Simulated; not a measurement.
Planning a run of the program on MoSTe/MoSTe (bilayer of trigonal-prismatic sheets). The input:

```yaml
crystal:
  lattice:
    - [3.3283805553, 0.0, 0.0]
    - [-1.6641902776, 2.8824621143, 0.0]
    - [0.0, 0.0, 43.0]
  atoms:
    - { symbol: Mo, position: [0.3333333333, 0.6666666667, 0.4294720219] }
    - { symbol: S, position: [0.6666666667, 0.3333333333, 0.4637437089] }
    - { symbol: Te, position: [0.6666666667, 0.3333333333, 0.3850400808] }
    - { symbol: Mo, position: [0.3333333333, 0.6666666667, 0.5805895158] }
    - { symbol: S, position: [0.0, 0.0, 0.6149599192] }
    - { symbol: Te, position: [0.0, 0.0, 0.5362292222] }
  periodic: [true, true, false]
kpoints:
  mp_grid: { grid: [3, 3, 1] }
hamiltonian:
  xc: hse06
  pseudopotentials: { kind: paw, paw: { folder: soft_1 } }
scf:
  occupations: { method: fermi_dirac, width: 0.03 }
  n_extra_bands: 6
output:
  eigenvalues: true
```

```sh
dft run input.yaml --threads 8 --pin off --max-ram 17510MiB --backend cpu --events-out ev --progress --plain --runs-dir out
```

Estimate wall time and host memory on 8 threads of Arm Neoverse V1, shared host.

It took 18 s; on shared hardware allow 8.9 s to 36 s. Peak host memory was 2.9 GiB. The sizes that set the cost: 8207 plane waves a state, 3 irreducible k points and 55 SCF cycles.

Exact exchange couples every pair of k points and filled bands, so it costs far more than a semilocal run.

[Paths, hosts, dates, memory and timing lines, banners, echoed tables and standing remarks are left out of the program output.]

[Logs are printed without paths, hosts, clocks, repeated set-up lines and the standing remarks that a program may print on its own settings, such as how far it seeks lower states.]

[Runs of the session that timed out or met a known fault of the program may be left out.]

[Cells called generated may have been cut or substituted from an entry of the Crystallography Open Database or the Materials Project.]

[Hosts, paths, dates, database ids (printed as entryN), source tags and the programs' standing remarks are cut or masked in the printed files.]
